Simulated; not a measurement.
## The H-SiC-F chair bilayer (AA) between two gates

How do the bands of the H-SiC-F chair bilayer (AA) follow a displacement field between two gates?

Main program and level: unnamed code; plane-wave DFT, LDA, built-in PAW.

## Step 1: Set-up

The cell holds 8 atoms: 2 F, 2 C, 2 Si and 2 H. Cell: a = 3.086 Å, b = 3.086 Å, c = 49.447 Å, α = 90.0°, β = 90.0°, γ = 120.0°. Regions: layer 1: H-SiC-F chair, 4 atoms (1 F, 1 C, 1 Si and 1 H); layer 2: H-SiC-F chair, 4 atoms (1 F, 1 C, 1 Si and 1 H). Vacuum lies along c.

## Step 2: Relaxation

The starting cell is a guess, so the in-plane lattice and the atoms are relaxed first, with the slab cut off from its images along the normal.

input.yaml

```yaml
crystal:
  lattice:
    - [3.0855, 0.0, 0.0]
    - [-1.54275, 2.6721213834, 0.0]
    - [0.0, 0.0, 49.4466666688]
  atoms:
    - { symbol: F, position: [0.6666666667, 0.3333333333, 0.4064985843] }
    - { symbol: C, position: [0.6666666667, 0.3333333333, 0.4333962518] }
    - { symbol: Si, position: [0.3333333333, 0.6666666667, 0.4460024268] }
    - { symbol: H, position: [0.3333333333, 0.6666666667, 0.4747202373] }
    - { symbol: F, position: [0.6666666667, 0.3333333333, 0.5252797627] }
    - { symbol: C, position: [0.6666666667, 0.3333333333, 0.5521774302] }
    - { symbol: Si, position: [0.3333333333, 0.6666666667, 0.5647836052] }
    - { symbol: H, position: [0.3333333333, 0.6666666667, 0.5935014157] }
  periodic: [true, true, false]
kpoints:
  mp_grid: { grid: [12, 12, 1] }
hamiltonian:
  xc: lda
scf:
  occupations: { method: fermi_dirac, width: 0.05 }
  convergence: { dr2_threshold: 1.0e-09 }
relax:
  f_tol: 0.004
  max_steps: 90
  cell: {}
output:
  write_potential: true
  write_density: true
  volumetric_format: npy
```

On the command line:

```bash
dft run input.yaml --threads 4 --pin off --max-ram 6144MiB --backend cpu --events-out ev --progress --plain --runs-dir out
```

Numbers of over 12 decimals in the logs are rounded to 6 here.

What it wrote:

```text
Warning: relax.cell: scf.convergence.dr2_threshold = 1e-9 eV is looser than the 2.15962793847e-10 eV advised for a relaxation that steers and ends on the stress (1e-10 eV for each atom of the cell: 8, times the square of relax.cell.stress_2d_tol = 0.05 N/m over 19.2 Å (the atoms' height at the walk's start and 5 Å past either face), 2.598e-2 GPa, over a crystal's default 0.05). What an SCF threshold leaves in a stress goes as its square root, and in the free energy as the threshold itself, and one threshold admits the most on a small cell: [figures from the program's tests cut] Set scf.convergence.dr2_threshold to 2.15962793847e-10 eV or tighter. [rest of the remark cut]
Engine: dft, x86_64-unknown-linux-gnu
Pseudopotentials: kind: paw
Pseudopotential: F, paw, valence charge 7, recommended cutoff 420 eV (normal), F.paw
Pseudopotential: C, paw, valence charge 4, recommended cutoff 420 eV (normal), C.paw
Pseudopotential: Si, paw, valence charge 4, recommended cutoff 420 eV (normal), Si.paw
Pseudopotential: H, paw, valence charge 1, recommended cutoff 420 eV (normal), H.paw
Functional definition: SPW92
  exchange = slater_x
  correlation = pw_c
Crystal: 8 atoms, lattice volume = 407.679 Å³
Basis set: ecut = 420 eV, 7917 PW (Γ)
Bands: 24, of which v1, the nominal top of the filled ones, is band 16 counted from 1 (15 counted from 0)
Symmetry: 6 space group operations
Space group: P3m1 (ITA 156), of the structure as read, at distance tolerance 7.4e-5 Å
k-points: 19 of 144 (time reversal used)
Non-local potential: F, projectors of the file, l = 0: 2, l = 1: 2, l = 2: 1
Non-local potential: C, projectors of the file, l = 0: 2, l = 1: 2, l = 2: 1
Non-local potential: Si, projectors of the file, l = 0: 2, l = 1: 2, l = 2: 2
Non-local potential: H, projectors of the file, l = 0: 2, l = 1: 1
PAW form: soft (Blöchl's): semilocal exchange-correlation on the pseudo side does not see the compensation charge
PAW frozen core: F, regenerated for the run's functional, and the local potential with it (the file was generated under x = pbe(κ = 0.804, μ = 0.219515), c = pbe(β = 0.066725))
PAW frozen core: C, regenerated for the run's functional, and the local potential with it (the file was generated under x = pbe(κ = 0.804, μ = 0.219515), c = pbe(β = 0.066725))
PAW frozen core: Si, regenerated for the run's functional, and the local potential with it (the file was generated under x = pbe(κ = 0.804, μ = 0.219515), c = pbe(β = 0.066725))
PAW one-centre angular grid: F, 110 points (default); XC on 64 Gauss nodes
PAW one-centre angular grid: C, 110 points (default); XC on 64 Gauss nodes
PAW one-centre angular grid: Si, 110 points (default); XC on 64 Gauss nodes
PAW one-centre angular grid: H, 110 points (default); XC on 64 Gauss nodes
Initial density: superposition of atomic densities (neutral atoms: chi_scale 0, normalization atom), corrected by the library's trained network
Initial wavefunctions: pseudopotential atomic-orbital guess
Functional: x = slater, c = lda
SCF iter   1: F=—  HF=-3319.128665 eV  |F-HF|=—  |Δ(HF+E_count)|=         —  Δρ=5.08e-3  dr2=3.81e-1  ethr=1.77e-3  ⟨swp⟩=13.7  Hψ=4115  notcnv=0  defer=10
preconditioner: auto → Resta (q_TF=auto, 1.785 Å⁻¹)  ε∞=1.6  [insulator: Δε(μ)=1.988 eV  Ē_g=12.095 eV  σ=0.050 eV  W_gap=1.00  n_scr=28 (ndim 8)  ℏωp=9.7 eV  f_vac=0.758  D(μ)=0.00/eV (n_scr^D=0)  ε∞_Penn≈1.6  vacuum switching on, ρ_ref=1.1e-2 e/Å³]
SCF iter   2: F=—  HF=-3319.041162 eV  |F-HF|=—  |Δ(HF+E_count)|=   8.75e-2  Δρ=4.56e-3  dr2=1.04e-1  ethr=1.19e-3  ⟨swp⟩=4.1  Hψ=1068  notcnv=0  defer=50
SCF iter   3: F=—  HF=-3319.021812 eV  |F-HF|=—  |Δ(HF+E_count)|=   1.93e-2  Δρ=1.44e-3  dr2=1.46e-2  ethr=3.25e-4  ⟨swp⟩=4.6  Hψ=1179  notcnv=0  defer=52
SCF iter   4: F=—  HF=-3319.017797 eV  |F-HF|=—  |Δ(HF+E_count)|=   4.01e-3  Δρ=6.06e-4  dr2=1.55e-3  ethr=4.57e-5  ⟨swp⟩=2.7  Hψ=763  notcnv=0  defer=53
SCF iter   5: F=—  HF=-3319.017350 eV  |F-HF|=—  |Δ(HF+E_count)|=   4.48e-4  Δρ=1.47e-4  dr2=8.40e-5  ethr=4.85e-6  ⟨swp⟩=3.4  Hψ=1122  notcnv=0  defer=52
SCF iter   6: F=—  HF=-3319.017354 eV  |F-HF|=—  |Δ(HF+E_count)|=   4.02e-6  Δρ=7.81e-5  dr2=2.75e-5  ethr=2.62e-7  ⟨swp⟩=2.8  Hψ=808  notcnv=0  defer=52
SCF iter   7: F=—  HF=-3319.017353 eV  |F-HF|=—  |Δ(HF+E_count)|=   9.80e-7  Δρ=1.66e-5  dr2=9.92e-7  ethr=8.60e-8  ⟨swp⟩=3.4  Hψ=808  notcnv=0  defer=52
SCF iter   8: F=—  HF=-3319.017370 eV  |F-HF|=—  |Δ(HF+E_count)|=   1.77e-5  Δρ=6.24e-6  dr2=9.60e-8  ethr=3.10e-9  ⟨swp⟩=3.0  Hψ=793  notcnv=0  defer=52
SCF iter   9: F=—  HF=-3319.017370 eV  |F-HF|=—  |Δ(HF+E_count)|=   4.48e-8  Δρ=1.31e-6  dr2=5.49e-9  ethr=3.00e-10  ⟨swp⟩=2.9  Hψ=844  notcnv=0  defer=52
SCF iter  10: F=-3319.017370 eV  HF=-3319.017370 eV  |F-HF|=2.28e-10  |Δ(HF+E_count)|=   2.02e-9  Δρ=3.32e-7  dr2=2.65e-10  ethr=3.13e-12  ⟨swp⟩=12.2  Hψ=3455  notcnv=0
SCF 1 converged in 10 iterations: F = -3319.017370 eV  dr2 = 2.65e-10
  greatest PAW one-centre occupation: 0.928 electrons in one spin orbital (limit 2), on the F atom at site 4 (counted from 0), in its partial waves of l = 0
relax step   1: F+E_penalty+E_count = -3319.01737049 eV  Δ(F+E_penalty+E_count) = +0.000e0 eV  max|allowed force component| = 2.760e0 eV/Å  Δτ_max = 0.0000 Å  P = +2.137 N/m  Ω = 407.679 Å³  fix = [c, alpha, beta]  reactions: c +0.000 N/m  (10 SCF iters, accepted)
Crystal: 8 atoms, lattice volume = 409.439 Å³
Basis set: ecut = 420 eV, 7953 PW (Γ)
Initial density: handed on by an earlier stage of this run
Initial wavefunctions: those handed on with the density
iter 1 solved again at ethr=1.92e-3 eV; its pass at ethr=3.10e-3 eV (dr2=6.15e-1 eV) is discarded
SCF iter   1: F=—  HF=-3319.430467 eV  |F-HF|=—  |Δ(HF+E_count)|=         —  Δρ=2.18e-2  dr2=6.32e-1  ethr=1.92e-3  ⟨swp⟩=2.0  Hψ=3528  notcnv=0
preconditioner: auto → Resta (q_TF=auto, 1.784 Å⁻¹)  ε∞=1.7  [insulator: Δε(μ)=0.402 eV  Ē_g=11.351 eV  σ=0.050 eV  W_gap=0.96  n_scr=28 (ndim 8)  ℏωp=9.7 eV  f_vac=0.764  D(μ)=0.02/eV (n_scr^D=0)  ε∞_Penn≈1.7  vacuum switching on, ρ_ref=9.3e-3 e/Å³]
SCF iter   2: F=—  HF=-3319.280095 eV  |F-HF|=—  |Δ(HF+E_count)|=   1.50e-1  Δρ=9.26e-3  dr2=9.87e-2  ethr=1.92e-3  ⟨swp⟩=4.3  Hψ=1425  notcnv=0  defer=17
preconditioner: auto → LDOS  [insulator: Δε(μ)=0.288 eV  Ē_g=11.128 eV  σ=0.050 eV  W_gap=0.88  n_scr=28 (ndim 8)  ℏωp=9.7 eV  f_vac=0.764  D(μ)=0.05/eV (n_scr^D=2)  ε∞_Penn≈1.8  β→1.0]
SCF iter   3: F=—  HF=-3319.285833 eV  |F-HF|=—  |Δ(HF+E_count)|=   5.74e-3  Δρ=3.17e-3  dr2=9.76e-2  ethr=3.08e-4  ⟨swp⟩=4.8  Hψ=1237  notcnv=0  defer=45
[...]
relax step   4: F+E_penalty+E_count = -3319.33035351 eV  Δ(F+E_penalty+E_count) = -4.165e-3 eV  max|allowed force component| = 1.058e-1 eV/Å  Δτ_max = 0.0490 Å  P = -0.501 N/m  Ω = 414.269 Å³  energy of the carried Pulay correction = -6.301e-3 eV  fix = [c, alpha, beta]  reactions: c -0.000 N/m  (9 SCF iters, accepted)
[...]
relax step   5: F+E_penalty+E_count = -3319.33187247 eV  Δ(F+E_penalty+E_count) = -1.519e-3 eV  max|allowed force component| = 1.354e-2 eV/Å  Δτ_max = 0.0040 Å  P = -0.098 N/m  Ω = 413.344 Å³  energy of the carried Pulay correction = -5.423e-3 eV  fix = [c, alpha, beta]  reactions: c -0.000 N/m  (8 SCF iters, accepted)
[...]
relax step   6: F+E_penalty+E_count = -3319.33203935 eV  Δ(F+E_penalty+E_count) = -1.669e-4 eV  max|allowed force component| = 5.006e-3 eV/Å  Δτ_max = 0.0033 Å  P = -0.017 N/m  Ω = 413.198 Å³  energy of the carried Pulay correction = -5.284e-3 eV  fix = [c, alpha, beta]  reactions: c -0.000 N/m  (8 SCF iters, accepted)
[...]
relax step   7: F+E_penalty+E_count = -3319.33210606 eV  Δ(F+E_penalty+E_count) = -6.671e-5 eV  max|allowed force component| = 1.621e-3 eV/Å  Δτ_max = 0.0029 Å  P = +0.001 N/m  Ω = 413.133 Å³  energy of the carried Pulay correction = -5.222e-3 eV  fix = [c, alpha, beta]  reactions: c +0.000 N/m  (7 SCF iters, accepted)
[...]
relax step   8: F+E_penalty+E_count = -3319.33781668 eV  Δ(F+E_penalty+E_count) = -5.711e-3 eV  max|allowed force component| = 1.383e-3 eV/Å  Δτ_max = 0.0000 Å  P = +0.133 N/m  Ω = 413.133 Å³  fix = [c, alpha, beta]  reactions: c +0.000 N/m  stress off target by 1.33e-1 N/m on what of the cell is left free  SCF on the basis re-selected at this cell (its energy is not comparable with the rows above)  (6 SCF iters)
[...]
relax step   9: F+E_penalty+E_count = -3319.33749586 eV  Δ(F+E_penalty+E_count) = +3.208e-4 eV  max|allowed force component| = 9.209e-4 eV/Å  Δτ_max = 0.0006 Å  P = +0.001 N/m  Ω = 413.504 Å³  energy of the carried Pulay correction = -3.522e-4 eV  fix = [c, alpha, beta]  reactions: c +0.000 N/m  (7 SCF iters, accepted)
iter 1 solved again at ethr=4.30e-7 eV; its pass at ethr=3.10e-3 eV (dr2=1.38e-4 eV) is discarded
SCF iter   1: F=—  HF=-3319.337555 eV  |F-HF|=—  |Δ(HF+E_count)|=         —  Δρ=1.50e-5  dr2=3.35e-8  ethr=4.30e-7  ⟨swp⟩=5.5  Hψ=6034  notcnv=0
eigensolver tolerance schedule: the retry pair's looser diagonalisation over-reported the residual by 4113.22 of it (diagonalisation noise at 1.33 of the residual, at the tolerance the schedule requests for it); recorded, not acted on — ethr = c·dr2/N_el stays at c = 1.0e-1
preconditioner: auto → LDOS  [insulator: Δε(μ)=0.198 eV  Ē_g=11.107 eV  σ=0.050 eV  W_gap=0.73  n_scr=28 (ndim 8)  ℏωp=9.7 eV  f_vac=0.767  D(μ)=0.10/eV (n_scr^D=2)  ε∞_Penn≈1.8  β→1.0]
SCF iter   2: F=—  HF=-3319.337814 eV  |F-HF|=—  |Δ(HF+E_count)|=   2.59e-4  Δρ=3.57e-6  dr2=4.51e-8  ethr=1.05e-10  ⟨swp⟩=5.9  Hψ=1739  notcnv=0
SCF iter   3: F=—  HF=-3319.337814 eV  |F-HF|=—  |Δ(HF+E_count)|=   7.05e-9  Δρ=2.12e-6  dr2=1.96e-8  ethr=1.05e-10  ⟨swp⟩=2.1  Hψ=763  notcnv=0
SCF iter   4: F=—  HF=-3319.337814 eV  |F-HF|=—  |Δ(HF+E_count)|=   2.54e-7  Δρ=5.89e-7  dr2=1.55e-9  ethr=6.12e-11  ⟨swp⟩=3.3  Hψ=881  notcnv=0
SCF iter   5: F=-3319.337814 eV  HF=-3319.337814 eV  |F-HF|=3.80e-8  |Δ(HF+E_count)|=   2.15e-7  Δρ=1.51e-7  dr2=1.02e-10  ethr=3.13e-12  ⟨swp⟩=18.7  Hψ=4041  notcnv=0
SCF 10 converged in 5 iterations: F = -3319.337814 eV  dr2 = 1.02e-10
relax step  10: F+E_penalty+E_count = -3319.33781416 eV  Δ(F+E_penalty+E_count) = -3.183e-4 eV  max|allowed force component| = 9.676e-4 eV/Å  Δτ_max = 0.0000 Å  P = +0.004 N/m  Ω = 413.504 Å³  fix = [c, alpha, beta]  reactions: c +0.000 N/m  stress off target by 4.23e-3 N/m on what of the cell is left free  SCF on the basis re-selected at this cell (its energy is not comparable with the rows above)  (5 SCF iters)
basis re-selected at this cell: Δ(F+E_penalty+E_count) = -3.183e-4 eV, ΔP = +0.004 N/m vs the last step (what re-selecting the basis moved, of the pressure what is left beyond the Pulay correction that the steps carried, after the strain that the cell walked since its last selection, with what the two solves' SCF thresholds leave and, on support functions, any second-order correction that the steps lacked; it is no m [...]
WARN: The output density's exchange-correlation potential varies sharply where the density is thin. Do not read a vacuum level from v_tot or v_xc, or from such a field of the output density. On a cell that repeats whose density bears no net charge and no dipole along the vacuum's axis use v_es (v_loc + v_h of the components); under efield.dipole_correction with no amplitude use v_es + v_field, which holds any externa [...]
SCF converged after 5 iterations
Free energy (F): -3319.337814 eV
Harris-Foulkes:  -3319.337814 eV  (|F-HF|=3.80e-8)
Internal energy: -3319.336872 eV  (E = F + TS)
E sigma→0 (E₀):  -3319.337343 eV
Entropy (-TS):   -0.000942 eV (-0.118 meV/atom)
Fermi energy:    -5.162247 eV
--- Per-component energies (eV) ---
  E_band       = -460.128587
  E_kinetic    = 700.157640
  E_local      = -101432.224507  (includes V_loc(G=0)·N_el)
  E_nonlocal   = 264.008909
  E_hartree    = 50299.830515
  E_xc         = -377.645460
  E_vxc        = -436.555684  (∫ρ·V_xc dr)
  E_paw        = -1531.172199  (= ΣΔE_a)
  E_vpaw       = -155.177582  (= ΣTr[D̂ρ^β])
  E_aug_tail   = 0.001671  (compensation charges beyond the density's cutoff)
  E_ewald      = 48757.185729
  E_core_change = 0.520830  (= ΣΔE_core)
  E_smearing   = -0.000942  (= −TS)
  E_closure    = -0.000000  (closes the sum)
  Σ components = -3319.337814   (vs F -3319.337814, Δ=0.00e0)
--- Forces (eV/Å), atoms counted from 1 ---
  atom   1  F      0.00000000    -0.00000000    -0.00024662
  atom   2  C     -0.00000000     0.00000000    -0.00024577
  atom   3  Si    -0.00000000    -0.00000000     0.00100417
  atom   4  H      0.00000000    -0.00000000    -0.00048342
  atom   5  F     -0.00000000    -0.00000000    -0.00010002
  atom   6  C     -0.00000000     0.00000000     0.00003854
  atom   7  Si     0.00000000    -0.00000000     0.00075524
  atom   8  H      0.00000000    -0.00000000    -0.00042947
  max |Σ_I F_I| component: 2.93e-4 eV/Å
--- 2D stress c σ (N/m, compression-positive) ---
        0.004228      -0.000000       0.000000
        0.000000       0.004228      -0.000000
        0.000000      -0.000000       0.000000
  P = ½ c Tr σ = 0.0042 N/m
--- Band table (eV; the first three rows and the last of 19) ---
  k-point 0: bands = [... 12 lower, -7.6360, -7.6360, -5.2875, -5.2875, -5.0898, -3.0111, -2.6488, -2.2163, ... 4 higher]
  k-point 1: bands = [... 12 lower, -8.0708, -7.7537, -5.7233, -5.4051, -4.8285, -2.8579, -2.3686, -2.0718, ... 4 higher]
  k-point 2: bands = [... 12 lower, -8.9328, -8.0369, -6.6061, -5.6878, -4.3489, -2.6033, -1.9251, -1.6741, ... 4 higher]
  k-point 18: bands = [... 12 lower, -10.0078, -9.5100, -8.3632, -7.1872, -2.8908, -2.7467, -0.5916, -0.3109, ... 4 higher]
  the weakly bound empty levels are not read free of the cell's end (no_gap_told)
--- Relaxed structure (8 steps of the walk, 8 accepted, 2 SCFs on fresh bases) ---
  F+E_penalty+E_count = -3319.33781416 eV   max|allowed force component| = 9.676e-4 eV/Å   (the final SCF, on the basis selected at the relaxed cell)
  cell:  # Å, volume = 413.5043 Å³
    - [3.107465, 0, 0]
    - [-1.553732, 2.691143, 0]
    - [0, 0, 49.4466666688]
  atoms:
    - { symbol: F, position: [0.666667, 0.333333, 0.409963] }
    - { symbol: C, position: [0.666667, 0.333333, 0.438295] }
    - { symbol: Si, position: [0.333333, 0.666667, 0.450314] }
    - { symbol: H, position: [0.333333, 0.666667, 0.480680] }
    - { symbol: F, position: [0.666667, 0.333333, 0.519410] }
    - { symbol: C, position: [0.666667, 0.333333, 0.547810] }
    - { symbol: Si, position: [0.333333, 0.666667, 0.559766] }
    - { symbol: H, position: [0.333333, 0.666667, 0.590123] }
```

Elapsed: 38 s, on 4 threads of Intel Xeon Platinum 8375C at 2.90GHz (Ice Lake), shared host; peak memory 0.77 GiB; 2.4 min of CPU time.

Relaxation path:

```csv
step,energy less that of the first step (eV),largest force component (eV/Å),volume (Å³)
1,0.0000,2.7597,407.68
2,-0.2485,1.2997,409.44
3,-0.3088,0.3661,414.48
4,-0.3130,0.1058,414.27
5,-0.3145,0.0135,413.34
6,-0.3147,0.0050,413.20
7,-0.3147,0.0016,413.13
8*,-0.3204,0.0014,413.13
9,-0.3201,0.0009,413.50
10*,-0.3204,0.0010,413.50
```

Relaxation steps marked * repeat the geometry before them on a plane-wave basis chosen anew for their cell, so energy and pressure can jump there.

Forces are held to the 6 operations that the run works with; a distortion that breaks them can't arise in this run.

```csv
cell as run,before,after,change
a (Å),3.086,3.107,+0.7 %
b (Å),3.086,3.107,+0.7 %
```

The atoms that moved most (Å, along periodic axes as changes of fractional coordinates times the final cell, across vacuum about the mean position):

```csv
atom,dx,dy,dz,length
H4,0.000,0.000,0.295,0.295
F5,0.000,0.000,-0.290,0.290
Si7,0.000,0.000,-0.248,0.248
C2,0.000,0.000,0.242,0.242
C6,0.000,0.000,-0.216,0.216
Si3,0.000,0.000,0.213,0.213
F1,0.000,0.000,0.171,0.171
H8,0.000,0.000,-0.167,0.167
```

Numbers from this step:

| Quantity | Value |
| --- | --- |
| energy at zero smearing | -3319.3373 eV |

The lattice constant a goes from 3.086 to 3.107 Å.

[end of part 1 of 3]

[Logs are printed without paths, hosts, clocks, repeated set-up lines and the standing remarks that a program may print on its own settings, such as how far it seeks lower states.]

[Hosts, paths, dates, database ids (printed as entryN), source tags and the programs' standing remarks are cut or masked in the printed files.]

[Maps of the electrostatic potential energy from the program leave out the sawtooth potential of an applied field or a dipole correction, so their vacuum need not be flat; planar profiles and work functions include it.]
